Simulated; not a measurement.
# Quasiparticle gap of CsH (rocksalt (001) film, 5 layers)

How far does one-shot GW move the LDA gap of CsH (rocksalt (001) film, 5 layers)?

Program: an electronic-structure code. Level of theory: LDA, then G0W0 on it, plane waves, PAW. Results are calculated unless marked as measured.

### 1. The starting structure

The cell holds 10 atoms: 5 Cs and 5 H. Its edges and angles: a = 4.509 Å, b = 4.509 Å, c = 52.700 Å, α = 90.0°, β = 90.0°, γ = 90.0°. It derives from CsH. Vacuum lies along c.

Structure file:

```cif
data_structure
_symmetry_space_group_name_H-M 'P 1'
_symmetry_Int_Tables_number 1
_cell_length_a 4.5085
_cell_length_b 4.5085
_cell_length_c 52.7000
_cell_angle_alpha 90.000
_cell_angle_beta 90.000
_cell_angle_gamma 90.000
_cell_volume 1071.22
loop_
_atom_site_label
_atom_site_type_symbol
_atom_site_fract_x
_atom_site_fract_y
_atom_site_fract_z
_atom_site_occupancy
Cs1 Cs 0.00000 0.00000 0.37901 1
H2 H 0.50000 0.50000 0.37901 1
Cs3 Cs 0.50000 0.50000 0.43951 1
H4 H 0.00000 0.00000 0.43951 1
Cs5 Cs 0.00000 0.00000 0.50000 1
H6 H 0.50000 0.50000 0.50000 1
Cs7 Cs 0.50000 0.50000 0.56049 1
H8 H 0.00000 0.00000 0.56049 1
Cs9 Cs 0.00000 0.00000 0.62099 1
H10 H 0.50000 0.50000 0.62099 1
```

The start is a generated structure, not a measured one. Spin-orbit coupling is left out unless a step names it. The Coulomb interaction is cut off across the vacuum.

The logs state that the PAW files were generated under PBE.

### 2. Relaxing the structure

The structure is relaxed first.

This step: DFT, LDA, plane waves, PAW; PAW set soft_1.

input.yaml reads:

```yaml
crystal:
  lattice:
    - [4.5085128368, 0.0, 0.0]
    - [0.0, 4.5085128368, 0.0]
    - [0.0, 0.0, 52.7]
  atoms:
    - { symbol: Cs, position: [0.0, 0.0, 0.3790132827] }
    - { symbol: H, position: [0.5, 0.5, 0.3790132827] }
    - { symbol: Cs, position: [0.5, 0.5, 0.4395066413] }
    - { symbol: H, position: [0.0, 0.0, 0.4395066413] }
    - { symbol: Cs, position: [0.0, 0.0, 0.5] }
    - { symbol: H, position: [0.5, 0.5, 0.5] }
    - { symbol: Cs, position: [0.5, 0.5, 0.5604933587] }
    - { symbol: H, position: [0.0, 0.0, 0.5604933587] }
    - { symbol: Cs, position: [0.0, 0.0, 0.6209867173] }
    - { symbol: H, position: [0.5, 0.5, 0.6209867173] }
  periodic: [true, true, false]
kpoints:
  mp_grid: { grid: [6, 6, 1] }
hamiltonian:
  xc: lda
  pseudopotentials: { kind: paw, paw: { folder: soft_1 }, xc_functional: pbe }
scf:
  occupations: { method: fermi_dirac, width: 0.02 }
relax:
  f_tol: 0.02
  max_steps: 100
```

Run with:

```bash
$ dft run input.yaml --threads 2 --pin off --max-ram 92160MiB --backend cuda --events-out ev --progress --plain --runs-dir out --devices 1 --max-vram 13GiB
```

Numbers of over 12 decimals in the logs are rounded to 6 here.

Log:

```text
GPUs: using 1 of 1 available (devices: 1).
Engine: dft, x86_64-unknown-linux-gnu
Pseudopotentials: kind: paw
Pseudopotential: Cs, paw, valence charge 9, recommended cutoff 420 eV (normal), soft_1/Cs.paw
Pseudopotential: H, paw, valence charge 1, recommended cutoff 420 eV (normal), soft_1/H.paw
Functional definition: SPW92
  exchange = slater_x
  correlation = pw_c
device memory: the entry about to start is reckoned to put 3.9 GiB on a device that reports 37.3 GiB free (of which the cap on the GPU budget leaves the run 13.0 GiB)
GPU FFT provider: cuFFT
GPU libraries: cuBLAS 13.8.2, cuFFT 12.4.0, cuSOLVER 12.3.4
Crystal: 10 atoms, lattice volume = 1071.216 Å³
Basis set: ecut = 420 eV, 20993 PW (Γ)
Bands: 35, of which v1, the nominal top of the filled ones, is band 25 counted from 1 (24 counted from 0)
Symmetry: 16 space group operations
Space group: P4/mmm (ITA 123), of the structure as read, at distance tolerance 1.0e-4 Å
k-points: 10 of 36
Non-local potential: Cs, projectors of the file, l = 0: 3, l = 1: 2, l = 2: 2, l = 3: 2
Non-local potential: H, projectors of the file, l = 0: 2, l = 1: 1
PAW form: soft (Blöchl's): semilocal exchange-correlation on the pseudo side does not see the compensation charge
PAW frozen core: Cs, regenerated for the run's functional, and the local potential with it (the file was generated under x = pbe(κ = 0.804, μ = 0.219515), c = pbe(β = 0.066725))
PAW one-centre angular grid: Cs, 194 points (default); XC on 64 Gauss nodes
PAW one-centre angular grid: H, 110 points (default); XC on 64 Gauss nodes
Initial density: superposition of atomic densities (neutral atoms: chi_scale 0, normalization atom)
Initial wavefunctions: pseudopotential atomic-orbital guess
GPU buffer pool allocated for 368640 grid points (all kernels)
GPU transforms: local potential and band sums: pruned to the plane-wave sphere, on 32×32×360
Functional: x = slater, c = lda
SCF iter   1: F=—  HF=-27608.715050 eV  |F-HF|=—  |Δ(HF+E_count)|=         —  Δρ=2.28e-2  dr2=1.08e1  ethr=3.10e-3  ⟨swp⟩=24.2  Hψ=3626  notcnv=0
preconditioner: auto → Resta (q_TF=auto, 1.637 Å⁻¹)  ε∞=1.5  [insulator: Δε(μ)=3.594 eV  Ē_g=10.040 eV  σ=0.020 eV  W_gap=1.00  n_scr=86 (ndim 8)  ℏωp=7.2 eV  f_vac=0.639  D(μ)=0.00/eV (n_scr^D=0)  ε∞_Penn≈1.5  vacuum switching on, ρ_ref=7.3e-3 e/Å³]
SCF iter   2: F=—  HF=-27604.775696 eV  |F-HF|=—  |Δ(HF+E_count)|=    3.94e0  Δρ=4.97e-3  dr2=7.36e-1  ethr=3.10e-3  ⟨swp⟩=3.8  Hψ=814  notcnv=0  defer=45
SCF iter   3: F=—  HF=-27604.599075 eV  |F-HF|=—  |Δ(HF+E_count)|=   1.77e-1  Δρ=2.54e-3  dr2=5.21e-2  ethr=1.47e-3  ⟨swp⟩=2.7  Hψ=567  notcnv=0  defer=45
SCF iter   4: F=—  HF=-27604.606967 eV  |F-HF|=—  |Δ(HF+E_count)|=   7.89e-3  Δρ=4.74e-4  dr2=7.74e-3  ethr=1.04e-4  ⟨swp⟩=4.4  Hψ=643  notcnv=0  defer=47
SCF iter   5: F=—  HF=-27604.605389 eV  |F-HF|=—  |Δ(HF+E_count)|=   1.58e-3  Δρ=1.35e-4  dr2=4.31e-4  ethr=1.55e-5  ⟨swp⟩=3.6  Hψ=629  notcnv=0  defer=45
SCF iter   6: F=—  HF=-27604.605327 eV  |F-HF|=—  |Δ(HF+E_count)|=   6.27e-5  Δρ=3.53e-5  dr2=1.14e-5  ethr=8.61e-7  ⟨swp⟩=2.6  Hψ=576  notcnv=0  defer=45
SCF iter   7: F=-27604.605335 eV  HF=-27604.605336 eV  |F-HF|=1.63e-6  |Δ(HF+E_count)|=   9.49e-6  Δρ=9.50e-6  dr2=2.56e-6  ethr=2.00e-8  ⟨swp⟩=5.1  Hψ=1301  notcnv=0
SCF 1 converged in 7 iterations: F = -27604.605335 eV  dr2 = 2.56e-6
  greatest PAW one-centre occupation: 0.928 electrons in one spin orbital (limit 2), on the Cs atom at site 6 (counted from 0), in its partial waves of l = 0
relax step   1: F+E_penalty+E_count = -27604.60533452 eV  Δ(F+E_penalty+E_count) = +0.000e0 eV  max|allowed force component| = 1.229e-1 eV/Å  Δτ_max = 0.0000 Å  (7 SCF iters, dr2 threshold 1.00e-5 eV, accepted)
[...]
relax step   2: F+E_penalty+E_count = -27604.65412917 eV  Δ(F+E_penalty+E_count) = -4.879e-2 eV  max|allowed force component| = 7.229e-2 eV/Å  Δτ_max = 0.1912 Å  (6 SCF iters, dr2 threshold 9.45e-7 eV, accepted)
[...]
relax step   3: F+E_penalty+E_count = -27604.66953841 eV  Δ(F+E_penalty+E_count) = -1.541e-2 eV  max|allowed force component| = 5.743e-2 eV/Å  Δτ_max = 0.1741 Å  (7 SCF iters, accepted)
[...]
relax step   4: F+E_penalty+E_count = -27604.67530496 eV  Δ(F+E_penalty+E_count) = -5.767e-3 eV  max|allowed force component| = 2.169e-2 eV/Å  Δτ_max = 0.1097 Å  (6 SCF iters, dr2 threshold 1.14e-6 eV, accepted)
[...]
relax step   5: F+E_penalty+E_count = -27604.67606314 eV  Δ(F+E_penalty+E_count) = -7.582e-4 eV  max|allowed force component| = 2.607e-3 eV/Å  Δτ_max = 0.0226 Å  (6 SCF iters, accepted)
SCF converged after 6 iterations
Free energy (F): -27604.676063 eV
Harris-Foulkes:  -27604.676063 eV  (|F-HF|=5.73e-9)
Internal energy: -27604.676063 eV  (E = F + TS)
E sigma→0 (E₀):  -27604.676063 eV
Fermi energy:    -2.340340 eV
--- Per-component energies (eV) ---
  E_band       = -640.639706
  E_kinetic    = 782.561273
  E_local      = -92563.725533  (includes V_loc(G=0)·N_el)
  E_nonlocal   = 127.630570
  E_hartree    = 45904.085262
  E_xc         = -932.926593
  E_vxc        = -744.618319  (∫ρ·V_xc dr)
  E_paw        = -24484.677663  (= ΣΔE_a)
  E_vpaw       = -50.657060  (= ΣTr[D̂ρ^β])
  E_aug_tail   = -0.004014  (compensation charges beyond the density's cutoff)
  E_ewald      = 43561.027837
  E_core_change = 1.352799  (= ΣΔE_core)
  E_smearing   = -0.000000  (= −TS)
  E_closure    = -0.000000  (closes the sum)
  Σ components = -27604.676063   (vs F -27604.676063, Δ=0.00e0)
--- Forces (eV/Å), atoms counted from 1 ---
  atom   1  Cs     0.00000000     0.00000000    -0.00105303
  atom   2  H      0.00000000     0.00000000    -0.00260655
  atom   3  Cs     0.00000000     0.00000000    -0.00199734
  atom   4  H      0.00000000     0.00000000    -0.00042277
  atom   5  Cs    -0.00000000     0.00000000     0.00000000
  atom   6  H      0.00000000    -0.00000000     0.00000000
  atom   7  Cs     0.00000000     0.00000000     0.00199734
  atom   8  H      0.00000000     0.00000000     0.00042277
  atom   9  Cs     0.00000000     0.00000000     0.00105303
  atom  10  H      0.00000000     0.00000000     0.00260655
  max |Σ_I F_I| component: 8.67e-19 eV/Å
--- Relaxed structure (5 steps of the walk, 5 accepted, 0 SCFs on fresh bases) ---
  F+E_penalty+E_count = -27604.67606314 eV   max|allowed force component| = 2.607e-3 eV/Å
  cell:  # Å, volume = 1071.2165 Å³
    - [4.5085128368, 0.0, 0.0]
    - [0.0, 4.5085128368, 0.0]
    - [0.0, 0.0, 52.7]
  atoms:
    - { symbol: Cs, position: [0, 0, 0.385145] }
    - { symbol: H, position: [0.5, 0.5, 0.386237] }
    - { symbol: Cs, position: [0.5, 0.5, 0.442670] }
    - { symbol: H, position: [0, 0, 0.441936] }
    - { symbol: Cs, position: [0, 0, 0.5] }
    - { symbol: H, position: [0.5, 0.5, 0.5] }
    - { symbol: Cs, position: [0.5, 0.5, 0.557330] }
    - { symbol: H, position: [0, 0, 0.558064] }
    - { symbol: Cs, position: [0, 0, 0.614855] }
    - { symbol: H, position: [0.5, 0.5, 0.613763] }
```

Elapsed: 15 s, on 1 × NVIDIA H100 80GB HBM3 (shared by 6 runs) with 2 threads of AMD EPYC 7R13 (Zen 3), shared host; peak memory 1.1 GiB; 23 s of CPU time.

Relaxation path:

```csv
step,energy less that of the first step (eV),largest force component (eV/Å)
1,0.0000,0.1229
2,-0.0488,0.0723
3,-0.0642,0.0574
4,-0.0700,0.0217
5,-0.0707,0.0026
```

The run keeps the 16 symmetry operations that it works with, so distortions that break them were not tested.

The atoms that moved most (Å):

```csv
atom,dx,dy,dz,length
H2,0.000,0.000,0.381,0.381
H10,0.000,0.000,-0.381,0.381
Cs1,0.000,0.000,0.323,0.323
Cs9,0.000,0.000,-0.323,0.323
Cs3,0.000,0.000,0.167,0.167
Cs7,0.000,0.000,-0.167,0.167
H4,0.000,0.000,0.128,0.128
H8,0.000,0.000,-0.128,0.128
```

The relaxed structure:

```cif
data_structure
_symmetry_space_group_name_H-M 'P 1'
_symmetry_Int_Tables_number 1
_cell_length_a 4.5085
_cell_length_b 4.5085
_cell_length_c 52.7000
_cell_angle_alpha 90.000
_cell_angle_beta 90.000
_cell_angle_gamma 90.000
_cell_volume 1071.22
loop_
_atom_site_label
_atom_site_type_symbol
_atom_site_fract_x
_atom_site_fract_y
_atom_site_fract_z
_atom_site_occupancy
Cs1 Cs 0.00000 0.00000 0.38515 1
H2 H 0.50000 0.50000 0.38624 1
Cs3 Cs 0.50000 0.50000 0.44267 1
H4 H 0.00000 0.00000 0.44194 1
Cs5 Cs 0.00000 0.00000 0.50000 1
H6 H 0.50000 0.50000 0.50000 1
Cs7 Cs 0.50000 0.50000 0.55733 1
H8 H 0.00000 0.00000 0.55806 1
Cs9 Cs 0.00000 0.00000 0.61485 1
H10 H 0.50000 0.50000 0.61376 1
```

### 3. Bands along the symmetry lines

Levels along a band path and on the mesh show where this functional puts the band edges.

The cell differs from the one that the last finished run ended in (c 52.700 → 47.400 Å).

input.yaml reads:

```yaml
crystal:
  lattice:
    - [4.5085128368, 0.0, 0.0]
    - [0.0, 4.5085128368, 0.0]
    - [0.0, 0.0, 47.4]
  atoms:
    - { symbol: Cs, position: [0.0, 0.0, 0.3723029353] }
    - { symbol: H, position: [0.5, 0.5, 0.3735165359] }
    - { symbol: Cs, position: [0.5, 0.5, 0.4362594546] }
    - { symbol: H, position: [0.0, 0.0, 0.4354435434] }
    - { symbol: Cs, position: [0.0, 0.0, 0.5] }
    - { symbol: H, position: [0.5, 0.5, 0.5] }
    - { symbol: Cs, position: [0.5, 0.5, 0.5637405454] }
    - { symbol: H, position: [0.0, 0.0, 0.5645564566] }
    - { symbol: Cs, position: [0.0, 0.0, 0.6276970647] }
    - { symbol: H, position: [0.5, 0.5, 0.6264834641] }
  periodic: [true, true, false]
kpoints:
  mp_grid: { grid: [4, 4, 1] }
  band_path:
    path: [[0, 0, 0], [0.5, 0, 0], [0.5, 0.5, 0], [0, 0.5, 0], [0, 0, 0]]
    npoints: 10
hamiltonian:
  xc: lda
  pseudopotentials: { kind: paw, paw: { folder: soft_1 }, xc_functional: pbe }
scf:
  occupations: { method: fermi_dirac, width: 0.02 }
  n_extra_bands: 7
output:
  eigenvalues: true
  forces: true
  stress: true
  write_density: true
  write_potential: true
  elf: true
  volumetric_format: npy
```

Log:

```text
[...]
GPUs: using 1 of 1 available (devices: 1).
[...]
GPU FFT provider: cuFFT
GPU libraries: cuBLAS 13.8.2, cuFFT 12.4.0, cuSOLVER 12.3.4
Crystal: 10 atoms, lattice volume = 963.485 Å³
Basis set: ecut = 420 eV, 18927 PW (Γ)
Bands: 32, of which v1, the nominal top of the filled ones, is band 25 counted from 1 (24 counted from 0)
Symmetry: 16 space group operations
[...]
k-points: 6 of 16
[...]
GPU buffer pool allocated for 327680 grid points (all kernels)
[...]
SCF iter   1: F=—  HF=-27608.922140 eV  |F-HF|=—  |Δ(HF+E_count)|=         —  Δρ=2.45e-2  dr2=1.10e1  ethr=3.10e-3  ⟨swp⟩=26.0  Hψ=2010  notcnv=0
[...]
SCF iter   9: F=-27604.672784 eV  HF=-27604.672784 eV  |F-HF|=5.93e-9  |Δ(HF+E_count)|=   4.29e-8  Δρ=8.01e-7  dr2=1.04e-8  ethr=2.00e-10  ⟨swp⟩=28.5  Hψ=2113  notcnv=0
SCF 1 converged in 9 iterations: F = -27604.672784 eV  dr2 = 1.04e-8
[...]
NSCF: frozen V_eff on 41 k-points
WARN: The output density's exchange-correlation potential varies sharply where the density is thin. Do not read a vacuum level from v_tot or v_xc, or from such a field of the output density. On a cell that repeats whose density bears no net charge and no dipole along the vacuum's axis use v_es (v_loc + v_h of the components); under efield.dipole_correction with no amplitude use v_es + v_field, which holds any externa [...]
SCF converged after 9 iterations
Free energy (F): -27604.672784 eV
[...]
Internal energy: -27604.672784 eV  (E = F + TS)
E sigma→0 (E₀):  -27604.672784 eV
Fermi energy:    -2.338858 eV
[...]
--- Forces (eV/Å), atoms counted from 1 ---
  atom   1  Cs     0.00000000     0.00000000    -0.00180404
  atom   2  H      0.00000000     0.00000000    -0.00175173
  atom   3  Cs     0.00000000     0.00000000    -0.00165320
  atom   4  H      0.00000000     0.00000000    -0.00081951
  atom   5  Cs    -0.00000000     0.00000000     0.00000000
  atom   6  H      0.00000000    -0.00000000     0.00000000
  atom   7  Cs     0.00000000     0.00000000     0.00165320
  atom   8  H      0.00000000     0.00000000     0.00081951
  atom   9  Cs     0.00000000     0.00000000     0.00180404
  atom  10  H      0.00000000     0.00000000     0.00175173
  max |Σ_I F_I| component: 4.93e-31 eV/Å
--- 2D stress c σ (N/m, compression-positive) ---
       -2.224773       0.000000       0.000000
        0.000000      -2.224773       0.000000
        0.000000       0.000000       0.000000
  P = ½ c Tr σ = -2.2248 N/m
--- Band table (eV; the first three rows and the last of 6) ---
  k-point 0: bands = [... 21 lower, -4.7763, -4.6605, -4.4156, -4.3959, -0.7327 (-0.7340°), -0.7323 (-0.7336°), -0.6274 (-0.6274°), -0.2614 (-0.2613°), ... 3 higher]
  k-point 1: bands = [... 21 lower, -4.2570, -4.2553, -3.9762, -3.9164, -0.6939 (-0.6939°), -0.6289 (-0.6291°), -0.4689 (-0.4689°), -0.1984 (-0.1992°), ... 3 higher]
  k-point 2: bands = [... 21 lower, -3.8735, -3.6053, -3.4793, -3.3149, -1.3587, -1.3291, -0.8780, -0.8336, ... 3 higher]
  k-point 5: bands = [... 21 lower, -4.6177, -4.3302, -4.2164, -4.0598, -0.4301, -0.4301, -0.0105, -0.0105, ... 3 higher]
  ° read free of the cell's end (the report's vacuum.weakly_bound_levels)
```

Run time: 11 s. Hardware: 1 × NVIDIA H100 80GB HBM3 (shared by 6 runs) with 2 threads; peak memory 1.1 GiB.

In the SCF lines HF is the Harris–Foulkes energy and dr2 the Hartree energy of the density residual, in eV; the loop may stop once dr2 is under the threshold and the program's other checks hold. Hψ counts applications of the Hamiltonian.

This step gave:

* filled bands: 25
* gap: 1.956 eV
* valence top at: X
* conduction bottom at: X
* least direct gap: 1.956 eV
* cell height: 47.40 Å
* thickness between outer atoms: 12.11 Å
* ionisation potential (top face): 3.315 eV
* electron affinity (top face): 1.359 eV

Over mesh and path the gap is 1.956 eV, direct, at k = (0.500, 0.000, 0.000). The program's warnings for this run: xc potential rough in thin density.

The electronic bands at the labelled points (eV, zero at the top of the highest nominally filled band):

```csv
point,band 22,band 23,band 24,band 25,band 26,band 27,band 28,band 29
Γ,-1.46,-1.35,-1.10,-1.08,2.58,2.58,2.69,3.05
halfway,-0.94,-0.94,-0.66,-0.60,2.62,2.69,2.85,3.12
X,-0.56,-0.29,-0.16,0.00,1.96,1.99,2.44,2.48
halfway,-0.95,-0.68,-0.56,-0.40,2.74,2.78,3.06,3.11
S,-1.30,-1.02,-0.90,-0.74,2.88,2.88,3.30,3.30
halfway,-0.95,-0.68,-0.56,-0.40,2.74,2.78,3.06,3.11
Y,-0.56,-0.29,-0.16,0.00,1.96,1.99,2.44,2.48
halfway,-0.94,-0.94,-0.66,-0.60,2.62,2.69,2.85,3.12
Γ,-1.46,-1.35,-1.10,-1.08,2.58,2.58,2.69,3.05
```

Valence density in the ca plane at fractional y = 0.000, with atoms of Cs and H within 0.2 Å of it. It is the smooth field of the valence electrons, not physical close to the nuclei.

Ten even steps from '0' (-0.3 e/Å³) to '9' (1.2 e/Å³), each cell a mean:
```
11111111111111111225863784223475322368448732
11111111111111111224799863222333222258998532
11111111111111111122456532222222222234554322
11111111111111111122223222222222222222332222
11111111111111111111222221111222111122222211
11111111111111111111122111111111111111221111
11111111111111111111122211111122111112222111
11111111111111111112222222112222211222222221
11111111111111111122334322222222222223443222
11111111111111111223578753222222222246886422
11111111111111111224886874222344222369778632
11111111111111111236840585223596322378117742
```
Columns run along c (16.0 Å, from fractional 0.20 to 0.54 of the cell), rows up along a (4.5 Å). Atoms in or near the plane, at fractional coordinates: Cs at (0.37, 0.00), H at (0.44, 0.00), Cs at (0.50, 0.00).

Electrostatic potential energy in the ca plane at fractional y = 0.000, with atoms of Cs and H within 0.2 Å of it. With pseudopotentials it is smooth inside the atoms' cores, unlike the true potential.

Values in eV, 7 rows by 16 columns, each cell a mean:
```
  0   0   0   0   0  -1  -3 -24 -27  -7  -2  -6  -1 -23 -27  -8
  0   0   0   0   0   0  -2 -11 -14  -2   1   1  -1 -10 -15  -3
  0   0   0   0   0   0   0  -2  -2  -1   0   0   0  -2  -2  -1
  0   0   0   0   0   0   0  -1  -1   0   0  -1   0  -1  -1  -1
  0   0   0   0   0   0  -1  -3  -4  -1   0   0   0  -3  -4  -1
  0   0   0   0   0   0  -2 -16 -20  -3   1   1  -1 -15 -21  -4
  0   0   0   0   0  -1  -4 -25 -27  -8  -4 -11  -2 -24 -27  -9
```
Columns run along c (16.0 Å, from fractional 0.20 to 0.54 of the cell; values clipped at the 3rd and 97th percentile), rows up along a (4.5 Å). Atoms in or near the plane, at fractional coordinates: Cs at (0.37, 0.00), H at (0.44, 0.00), Cs at (0.50, 0.00).

[end of part 1 of 2]

[Paths, hosts, dates, memory and timing lines, banners, echoed tables and standing remarks are left out of the program output.]

[Logs are printed without paths, hosts, clocks, repeated set-up lines and the standing remarks that a program may print on its own settings, such as how far it seeks lower states.]

[Runs of the session that timed out or met a known fault of the program may be left out.]

[Cells called generated may have been cut or substituted from an entry of the Crystallography Open Database or the Materials Project.]

[Hosts, paths, dates, database ids (printed as entryN), source tags and the programs' standing remarks are cut or masked in the printed files.]
